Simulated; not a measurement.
**Generalised stacking fault on (110) of a KCl-RbCl solid solution (80 atoms): cost and accuracy of settings**

Aim: see how far forces, energy, pressure and gap of generalised stacking fault on (110) of a KCl-RbCl solid solution (80 atoms) move when the settings change, and what each change costs. A setting counts as converged where the r.m.s. difference of forces stays under 1 % of the r.m.s. force.

Program: an electronic-structure code. Level of theory: Kohn-Sham DFT, PBE, PAW (set soft_2), plane waves. Results are calculated unless marked as measured.

This is a report of a sequence of runs, with most program output left out.

## Step 1: The structure

The cell holds 80 atoms: 13 Rb, 40 Cl and 27 K. Cell: a = 7.339 Å, b = 10.379 Å, c = 26.265 Å, α = 90.0°, β = 82.6°, γ = 90.0°. It derives from KCl and RbCl. CsCl-type KCl lattice (a = 3.6697 Å, the value set for the mixture), cell with z along [110], 2 x 2 x 5 periods; the third cell vector is tilted by 0.917 of [001] and lengthened by 0.1 Å, so the cell holds one fault; displaced by a Gaussian of 0.01 Å; 13 of 40 K sites given to Rb at random (lattice constant by Vegard's rule between KCl and RbCl).

What the set-up can't give: The host structure and its lattice constant were typed by rule, without a check against the phase diagram.

## Step 2: Plane-wave single point

The first run fixes the reference, at a cutoff of 420 eV.

Input file input.yaml:

```yaml
crystal:
  lattice:
    - [7.3394, 0.0, 0.0]
    - [0.0, 10.37948, 0.0]
    - [3.36387, 0.0, 26.0487]
  atoms:
    - { symbol: Rb, position: [0.54281, 0.00092, 0.99566] }
    - { symbol: Cl, position: [0.20389, 0.00062, 0.09925] }
    - { symbol: K, position: [0.04408, 0.99894, 0.99608] }
    - { symbol: Cl, position: [0.70565, 0.9991, 0.09992] }
    - { symbol: K, position: [0.54126, 0.49869, 0.99572] }
    - { symbol: Cl, position: [0.20599, 0.49817, 0.09923] }
    - { symbol: K, position: [0.04113, 0.49943, 0.99551] }
    - { symbol: Cl, position: [0.70746, 0.49891, 0.09929] }
[... 68 atom lines left out ...]
    - { symbol: K, position: [0.59044, 0.74971, 0.89558] }
    - { symbol: Cl, position: [0.79263, 0.74949, 0.99572] }
    - { symbol: Rb, position: [0.0908, 0.75033, 0.89632] }
    - { symbol: Cl, position: [0.29593, 0.75161, 0.99571] }
kpoints:
  mp_grid: { grid: [2, 1, 1] }
hamiltonian:
  xc: pbe
scf:
  occupations: { method: gaussian, width: 0.05 }
output:
  forces: true
  stress: true
  populations: true
  dos:
    method: { smearing: { sigma: 0.08 } }
    de: 0.1
    projected: { site_lists: { Cl: [Cl], K: [K], Rb: [Rb] } }
  eigenvalues: true
  write_density: true
  write_potential: true
  volumetric_format: npy
  elf: true
```

On the command line:

```sh
$ dft run input.yaml --threads 4 --pin off --max-ram 8192MiB --backend cpu --events-out ev --progress --plain --runs-dir out
```

It took 69 s on 4 threads of Arm Neoverse V2, shared host; peak memory 6.6 GiB; 4.5 min of CPU time.

The run gave:

| Property | Result |
| --- | --- |
| free energy | -127321.7011 eV |
| free energy per atom | -1591.5213 eV/atom |
| SCF cycles | 6 |
| pressure | 4.88 GPa |
| r.m.s. force component | 0.1033 eV/Å |
| longest force | 0.3607 eV/Å |
| Fermi energy | 6.465 eV |
| gap (highest filled to lowest empty level) | 5.579 eV |
| spilling of the projection | 0.00434 |

The r.m.s. force component of 0.10 eV/Å and the pressure of 4.9 GPa set the scale for the differences below.

## Step 3: Accuracy high

The program's preset is set to high. The cutoff stays at 420 eV, so this doesn't test the plane-wave basis.

input.yaml, the sections that differ from step 2:

```yaml
output:
  forces: true
  stress: true
  populations: intrinsic
  dos:
    method: { smearing: { sigma: 0.15 } }
    de: 0.1
    projected: { site_lists: { Cl: [Cl], K: [K], Rb: [Rb] } }
  eigenvalues: true
accuracy: high
# crystal, kpoints, hamiltonian, scf: as in step 2
```

It took 70 s on 4 threads; peak memory 6.9 GiB; 4.6 min of CPU time.

Forces differ from the reference by 0.008 meV/Å r.m.s., 0.0078 % of their size, well within a tolerance of 1 %.

## Step 4: Support functions low

With localised support functions most steps grow linearly with size, though the diagonalisation grows faster unless the density matrix is cut; this run measures error and cost at this size. The level low gives here a grid of 30×48×108 points and a radius of 4.36 Å.

This step: Kohn-Sham DFT, PBE, PAW (set soft_2), localised support functions (low).

input.yaml, the sections that differ from step 3:

```yaml
scf:
  occupations: { method: gaussian, width: 0.05 }
  eigensolver: { kind: { support_functions: { accuracy: low } } }
  mixing: { beta: 0.2 }
  max_iter: 150
output:
  forces: true
  stress: true
  eigenvalues: true
# crystal, kpoints, hamiltonian: as in step 3
# accuracy: removed
```

Wall time 2 min (4 threads); peak memory 2.4 GiB; 7.6 min of CPU time.

The program notes that the band table was not solved further than the SCF left it and it switched symmetry off.

Keys that differ from the reference: support_functions.accuracy = "low", scf.max_iter = 150 and scf.mixing.beta = 0.2.

Forces differ from the reference by 0.20 meV/Å r.m.s., 0.19 % of their size, well within a tolerance of 1 %; the energy by -0.24 meV/atom. It took 2 min and 14 cycles; the reference's time can't be set against it, since the two runs asked for unlike analyses.

## Step 5: Γ point alone

Dropping to Γ tests how far the cell itself samples the zone.

This step: Kohn-Sham DFT, PBE, PAW (set soft_2), plane waves.

input.yaml, the sections that differ from step 4:

```yaml
kpoints:
  mp_grid: { grid: [1, 1, 1] }
scf:
  occupations: { method: gaussian, width: 0.05 }
output:
  forces: true
  stress: true
  populations: true
  dos:
    method: { smearing: { sigma: 0.15 } }
    de: 0.1
    projected: { site_lists: { Cl: [Cl], K: [K], Rb: [Rb] } }
  eigenvalues: true
# crystal, hamiltonian: as in step 4
```

The job ended after 26 s (4 threads; peak memory 2.3 GiB; 99 s of CPU time).

Forces differ from the reference by 6.6 meV/Å r.m.s., 6.4 % of their size, far over a tolerance of 1 %; the energy by +42 meV/atom, the pressure by +0.58 GPa and the gap by -0.030 eV. The setting is coarser than the default on purpose.

## Step 6: What each setting buys

Each row is set against the plane-wave reference (Kohn-Sham DFT, PBE, PAW (set soft_2), plane waves; r.m.s. force component 0.103 eV/Å). Energies are set beside the reference only for runs with its functional, potentials and electron count. Times are for 4 threads of Arm Neoverse V2, shared host. The reference's time includes the DOS, ELF and grids, which some other runs skip.

```
                  run  Δ force, r.m.s. (meV/Å)  share of r.m.s. force (%)  Δ energy (meV/atom)  Δ pressure (GPa)  Δ gap (eV)  cycles   time  host memory (GiB)
            reference                        -                          -                    -                 -           -       6   69 s                6.6
        accuracy high                    0.008                     0.0078                    0                 0           0       8   70 s                6.9
support functions low                    0.198                      0.192               -0.236             0.011     -9.0e-4      14  2 min                2.4
        Γ point alone                     6.63                       6.42                 42.2             0.580     -0.0299       7   26 s                2.3
```

## Step 7: What the reference run shows

With the settings judged, the reference run is read for its physics.

Length of the force by element:

```
element  coordination  atoms  mean length of the force (eV/Å)  spread   least   most
     Cl           all     40                            0.237  0.0658   0.123  0.361
      K           all     27                           0.0507  0.0227  0.0071  0.105
     Rb           all     13                           0.0639   0.035  0.0238  0.151
```

Löwdin charges by element (they lack the spilled electrons, 0.035 e an atom on average):

```
element  coordination  atoms  mean charge (e)  spread   least    most
     Cl           all     40           -0.699  6.0e-4  -0.701  -0.698
      K           all     27            0.755   0.006   0.742   0.764
     Rb           all     13            0.797  0.0048   0.787   0.804
```

States in the cell by windows of 1 eV, zero at the Fermi level; the larger projections on atomic orbitals stand beside the total:

```
from (eV)  to (eV)  total   Cl p  Cl s  Rb p    K p
      -18      -16    0.0    0.0   0.0   0.0    0.0
      -16      -15   79.8    0.2  67.4   0.8    6.4
      -15      -14  106.2    0.9   3.2   0.2  101.9
      -14      -13   56.0    0.2   3.9   0.1   51.9
      -13      -12    0.0    0.0   0.0   0.0    0.0
      -12      -11   60.2    1.4   0.9  57.6    0.2
      -11      -10   17.8    0.2   0.2  17.3    0.0
      -10       -5    0.0    0.0   0.0   0.0    0.0
       -5       -4   78.5   72.8   0.2   0.7    0.6
       -4       -3  138.0  133.1   0.3   1.1    0.6
       -3       -2   23.4   23.2   0.0   0.1    0.0
       -2        2    0.0    0.0   0.0   0.0    0.0
        2        3    1.0    0.0   0.2   0.0    0.0
        3        4   17.1    0.2   0.4   0.0    0.0
        4        5   60.0    1.5   1.6   0.1    0.1
```

The curve was stored every 0.10 eV, coarse against its broadening of 0.08 eV, so these counts are rough.

The stored curve holds about 560 of the 640 electrons; the rest, give or take the few that broadening carries across the Fermi level, lie in deeper levels below its range.

The levels nearest the highest filled one (over half full), pooled over k-points and spins:

```
level less the highest filled one (eV)  occupation
                                -0.126           2
                               -0.0584           2
                                -0.048           2
                               -0.0141           2
                                -0.012           2
                                     0           2
                                  5.58           0
                                  6.07           0
                                  6.12           0
                                  6.24           0
                                  6.25           0
                                  6.26           0
```

Valence density in the ca plane at fractional y = 0.000, with atoms of Rb and Cl and K within 0.2 Å of it. It is the smooth field of the valence electrons, not physical close to the nuclei.

Values in e/Å³, 11 rows by 16 columns, each cell a mean:
```
3.5 0.4 0.2 0.2 0.2 0.8 0.2 0.7 1.3 0.3 0.0 0.0 0.7 1.1 0.7 0.1
2.8 0.4 0.1 0.1 0.6 1.8 0.9 0.1 0.3 0.1 0.7 0.3 0.4 1.3 0.5 0.0
0.3 0.1 0.4 0.3 0.4 1.8 0.9 0.1 0.1 0.2 3.0 1.8 0.1 0.2 0.1 0.5
0.0 0.1 1.2 1.1 0.2 0.5 0.2 0.3 0.4 0.1 2.2 1.7 0.1 0.1 0.1 2.1
0.2 0.1 1.2 1.2 0.1 0.0 0.1 1.0 1.3 0.2 0.3 0.2 0.2 0.4 0.1 1.4
1.6 0.3 0.5 0.6 0.1 0.2 0.1 1.0 1.3 0.3 0.0 0.0 0.6 1.4 0.5 0.2
1.8 0.5 0.1 0.1 0.4 1.6 0.5 0.3 0.7 0.2 0.2 0.1 0.6 1.3 0.7 0.0
1.2 0.3 0.1 0.1 0.6 1.8 1.0 0.1 0.1 0.1 2.0 1.1 0.2 0.8 0.3 0.1
0.1 0.1 1.0 0.7 0.2 1.2 0.6 0.1 0.1 0.1 3.0 2.2 0.1 0.1 0.1 1.4
0.0 0.2 1.2 1.2 0.1 0.1 0.1 0.7 1.0 0.2 0.9 0.8 0.1 0.2 0.1 2.1
0.8 0.1 1.0 1.1 0.1 0.1 0.1 1.1 1.1 0.3 0.1 0.1 0.4 1.1 0.3 0.6
```
Columns run along c (16.0 Å, from fractional 0.19 to 0.80 of the cell), rows up along a (7.3 Å). Atoms in or near the plane, at fractional coordinates: K at (0.20, 0.91), Cl at (0.30, 0.11), Rb at (0.20, 0.41), Cl at (0.30, 0.61), Rb at (0.40, 0.81), Cl at (0.50, 0.02), Rb at (0.40, 0.31), Cl at (0.50, 0.52), K at (0.60, 0.73), Cl at (0.70, 0.93), K at (0.60, 0.23), Cl at (0.70, 0.43), K at (0.80, 0.64), K at (0.80, 0.14).

Electrostatic potential energy in the ca plane at fractional y = 0.000, with atoms of Rb and Cl and K within 0.2 Å of it. With pseudopotentials it is smooth inside the atoms' cores, unlike the true potential.

Ten even steps from '0' (-71 eV) to '9' (10 eV), each cell a mean:
```
56899999999974346999999999988899998534799999
88999999999974335899999999864478999878999999
99999999999985346899999999830027999999999988
99999977899997667999999999720006999999999865
99999743589999889999999999850016999999999643
99999632369999999999767899986468999999999643
78999743369999999998533699998889999999999854
15899976689999999998422489999999998657999987
02799999999998889999633589999999996334799999
01799999999986468999876899999999996323699999
25899999999961005899999999988899998534799999
78999999999850002899999999874478999877999999
99999999999972003899999999830027999999999988
99999977899987447899999999720006999999999865
99999743589999889999999999850016999999999643
99999632369999999999767899986568999999999743
78999743369999999998533699998889999999999864
46899976689999999998422589999999998657999987
35899999999999899998633589999999996334799999
35799999999987678999876899999999996323699999
```
Columns run along c (16.0 Å, from fractional 0.00 to 0.61 of the cell; values clipped at the 3rd and 97th percentile), rows up along a (7.3 Å). Atoms in or near the plane, at fractional coordinates: Cl at (0.10, 0.20), Cl at (0.10, 0.71), K at (0.20, 0.91), Cl at (0.30, 0.11), Rb at (0.20, 0.41), Cl at (0.30, 0.61), Rb at (0.40, 0.81), Cl at (0.50, 0.02), Rb at (0.40, 0.31), Cl at (0.50, 0.52), K at (0.60, 0.73), K at (0.60, 0.23).

Mean Löwdin charges: Cl -0.70, K +0.76, Rb +0.80 e (they miss 0.43 % of the electrons, so they add up to more than the cell's charge).

## Step 8: Distances and neighbours

These statistics describe the geometry on which the runs were made.

Density 3.00 g/cm³, 24.80 Å³ an atom.

g(r), total and by pair (bins of 0.2 Å):

```
r (Å)  total  Cl-Cl   Cl-K  Cl-Rb   K-K  K-Rb  Rb-Rb
 3.00   0.10   0.00   0.23   0.16  0.00  0.00   0.00
 3.20   7.51   0.00  14.97  15.17  0.00  0.00   0.00
 3.40   0.17   0.00   0.37   0.26  0.00  0.00   0.00
 3.60   4.05   8.05   0.00   0.00  7.90  8.50   7.60
 3.80   0.33   0.70   0.00   0.00  0.77  0.49   0.68
 4.00   0.00   0.00   0.00   0.00  0.00  0.00   0.00
 4.20   0.00   0.00   0.00   0.00  0.00  0.00   0.00
 4.40   0.00   0.00   0.00   0.00  0.00  0.00   0.00
 4.60   0.00   0.00   0.00   0.00  0.00  0.00   0.00
 4.80   0.00   0.00   0.00   0.00  0.00  0.00   0.00
 5.00   0.16   0.31   0.00   0.00  0.34  0.35   0.00
 5.20   4.04   8.01   0.00   0.00  7.96  8.29   8.02
 5.40   0.20   0.44   0.00   0.00  0.37  0.38   0.33
 5.60   0.00   0.00   0.00   0.00  0.00  0.00   0.00
 5.80   0.06   0.00   0.13   0.09  0.00  0.00   0.00
 6.00   4.98   0.00   9.65  10.65  0.00  0.00   0.00
 6.20   1.40   0.20   2.90   1.96  0.22  0.23   0.00
 6.40   1.81   3.52   0.11   0.07  2.90  4.67   1.39
 6.60   0.09   0.18   0.00   0.00  0.20  0.20   0.00
 6.80   0.00   0.00   0.00   0.00  0.00  0.00   0.00
 7.00   0.00   0.00   0.00   0.00  0.00  0.00   0.00
 7.20   0.00   0.02   0.00   0.00  0.00  0.00   0.00
 7.40   1.10   2.18   0.00   0.00  2.53  1.50   3.65
 7.60   0.00   0.00   0.00   0.00  0.00  0.00   0.00
 7.80   0.19   0.00   0.43   0.29  0.00  0.00   0.00
```

Bonds by pair of elements; cutoffs follow the first minimum of g(r), held within bounds set by covalent radii, and pairs that aren't listed don't count as bonded:

```
pair A-B  cutoff (Å)  bonds  mean length (Å)  spread (Å)  shortest (Å)  B about A  A about B
    Cl-K        3.77    216             3.18       0.047          3.08        5.4          8
   Cl-Rb        3.77    104             3.18        0.04          3.09        2.6          8
```

How many atoms have how many bonded neighbours:

```
element  mean   8
     Cl     8  40
      K     8  27
     Rb     8  13
```

Bond angles (no mean is given where the spread exceeds 20°):

```
   angle  count  mean (°)  spread (°)
 Cl-K-Cl    756         -           -
 K-Cl-Rb    524         -           -
  K-Cl-K    494         -           -
Cl-Rb-Cl    364         -           -
Rb-Cl-Rb    102         -           -
```

First main peaks of g(r), for some of the pairs, lie near 3.68 Å (Cl-Cl), 3.18 Å (Cl-K), 3.18 Å (Cl-Rb), 3.68 Å (K-K), 3.67 Å (K-Rb) and 3.68 Å (Rb-Rb). By these cutoffs all Cl atoms have 8, all K atoms have 8 and all Rb atoms have 8 bonded neighbours.

Local excerpt of 15 atoms (numbers count through the whole input) about Cl70, which bears the longest force; x, y, z are measured from there.

```
atom      x      y      z  distance (Å)  bonds  Löwdin charge (e)      Fx      Fy  Fz (eV/Å)
Cl70   0.00   0.00   0.00          0.00      8              -0.70  -0.116  -0.172      0.295
Rb71   1.83  -0.01  -2.58          3.17      8               0.79  -0.061  -0.032     -0.012
 K77  -1.84   2.58   0.00          3.17      8               0.74   0.003   0.010      0.032
  K7   1.80  -0.02   2.61          3.17      8               0.76  -0.017   0.010      0.066
Rb79   1.83   2.58   0.02          3.17      8               0.80  -0.023   0.022     -0.010
Rb69  -1.85  -0.01  -2.58          3.17      8               0.79   0.048  -0.023      0.011
 K75   1.83  -2.62   0.02          3.19      8               0.76  -0.031   0.001      0.014
  K5  -1.86  -0.03   2.61          3.21      8               0.76  -0.011   0.033      0.042
 K73  -1.86  -2.62   0.03          3.22      8               0.75   0.047   0.036     -0.007
Cl66  -0.04   2.58  -2.60          3.66      8              -0.70   0.092   0.263      0.060
Cl72  -3.67  -0.02   0.03          3.67      8              -0.70   0.055  -0.106      0.241
Cl78  -0.02   2.58   2.61          3.67      8              -0.70  -0.028  -0.124      0.198
Cl58  -0.03  -2.62  -2.57          3.67      8              -0.70   0.144  -0.217      0.130
Cl72   3.67  -0.02   0.03          3.67      8              -0.70   0.055  -0.106      0.241
Cl74  -0.01  -2.61   2.61          3.70      8              -0.70   0.058   0.137     -0.009
```

The column of bonds counts only the pairs Cl-K within 3.77 Å, Cl-Rb within 3.77 Å; other neighbours, such as metal atoms beside each other in a compound, aren't counted, and periodic images can show an atom twice.

## Step 9: Results

```
free energy per atom                             : -1591.5213 eV/atom
density                                          : 3 g/cm³
pressure                                         : 4.88 GPa
r.m.s. force component                           : 0.1033 eV/Å
gap (highest filled to lowest empty level) : 5.579 eV
wall time of the 4 DFT runs                      : 4.7 min
```

**Reading.** Tightening the reference moves its forces by 0.0078 % with the preset high at the same cutoff, within the tolerance. No finished run tests a higher cutoff or a denser k-mesh on its own, so convergence there is open. Of the other numerical variants, support functions low (0.19 %) stays within 1 % of the reference; Γ point alone (6.4 %) lies over 1 %. At 80 atoms the run with support functions low takes roughly 1.7 times the time of plane waves (whose run also made extra analyses, so the like-for-like ratio is larger), in 14 SCF cycles against 6. Differences between support functions and plane waves include what basis error the plane-wave run still has.

The highest filled and lowest empty levels differ by 5.58 eV on the run's k-points; the mesh holds the band edges only if they fold onto it, so the gap at this level can be narrower or closed, while semilocal functionals tend to narrow gaps against experiment. By these cutoffs all Cl atoms have 8, all K atoms have 8 and all Rb atoms have 8 bonded neighbours.

**Limits.** The geometry was built by rule, was displaced at random and isn't relaxed at this level: its force components are 0.10 eV/Å r.m.s. The pressure of 4.9 GPa says that the cell would expand at this level of theory.

[Logs are printed without paths, hosts, clocks, repeated set-up lines and the standing remarks that a program may print on its own settings, such as how far it seeks lower states.]

[Hosts, paths, dates, database ids (printed as entryN), source tags and the programs' standing remarks are cut or masked in the printed files.]
